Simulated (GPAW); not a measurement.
Records of electronic-structure calculations.

### 1T-HgBr2 monolayer: work function by functional and basis

The cell holds 3 atoms: 2 Br and 1 Hg. Cell: a = 4.145 Å, b = 4.145 Å, c = 17.171 Å, α = 90.0°, β = 90.0°, γ = 120.0°. Vacuum lies along c.

```xyz
3
Lattice="4.1455 0.0000 0.0000 -2.0727 3.5901 0.0000 0.0000 0.0000 17.1712" Properties=species:S:1:pos:R:3
Br    2.0727    1.1967    7.0000
Hg    0.0000    0.0000    8.5856
Br    0.0000    2.3934   10.1712
```

| Property | Result |
| --- | --- |
| method | GPAW, PAW setups; slab in vacuum (and 2 further levels or steps) |
| program | GPAW 26.7.0 |
| settings of one run | mode pw, cutoff 400 eV, PBE, k mesh (9, 9), fermi-dirac smearing, smearing width 0.05 eV, nbands 160, dipole on, probe 4.8 Å, vac 7 Å |
| cost | 9 runs, 26 min in all on 1 thread of Arm Neoverse N1, shared host (the runs of this entry) |
| notes | Work functions of a gapped slab move with the place of the Fermi level in the gap; over the runs without a planted fault the highest filled level on the mesh lies 6.91 (lcao) to 7.39 eV (vdW-DF2) under the upper vacuum level. The layer’s cell and atoms come from the relaxation; spin-orbit coupling and temperature are left out. |
| work function, both faces (Fermi level placed in the gap by the smearing) | 5.92 eV |
| ionisation energy from the upper face (highest filled level on the mesh) | 7.05 eV |
| electron affinity from the upper face (lowest empty Kohn-Sham level on the mesh) | 4.94 eV |
| dipole along the normal | -3.1e-4 e Å |

With plane waves and PBE the ionisation energy from the upper face is 7.05 eV and the Kohn-Sham electron affinity 4.94 eV. The levels nearest the Fermi level on the mesh lie 2.11 eV apart, so the slab is gapped there: the smearing puts the Fermi level inside the gap, and from either face the ionisation energy is the work function plus 1.1 eV. Both are Kohn-Sham levels on the mesh, and semilocal gaps are too small, so the affinity tends to come out too large and the ionisation energy too small.

[Logs are printed without paths, hosts, clocks, repeated set-up lines and the standing remarks that a program may print on its own settings, such as how far it seeks lower states.]

[Hosts, paths, dates, database ids (printed as entryN), source tags and the programs' standing remarks are cut or masked in the printed files.]
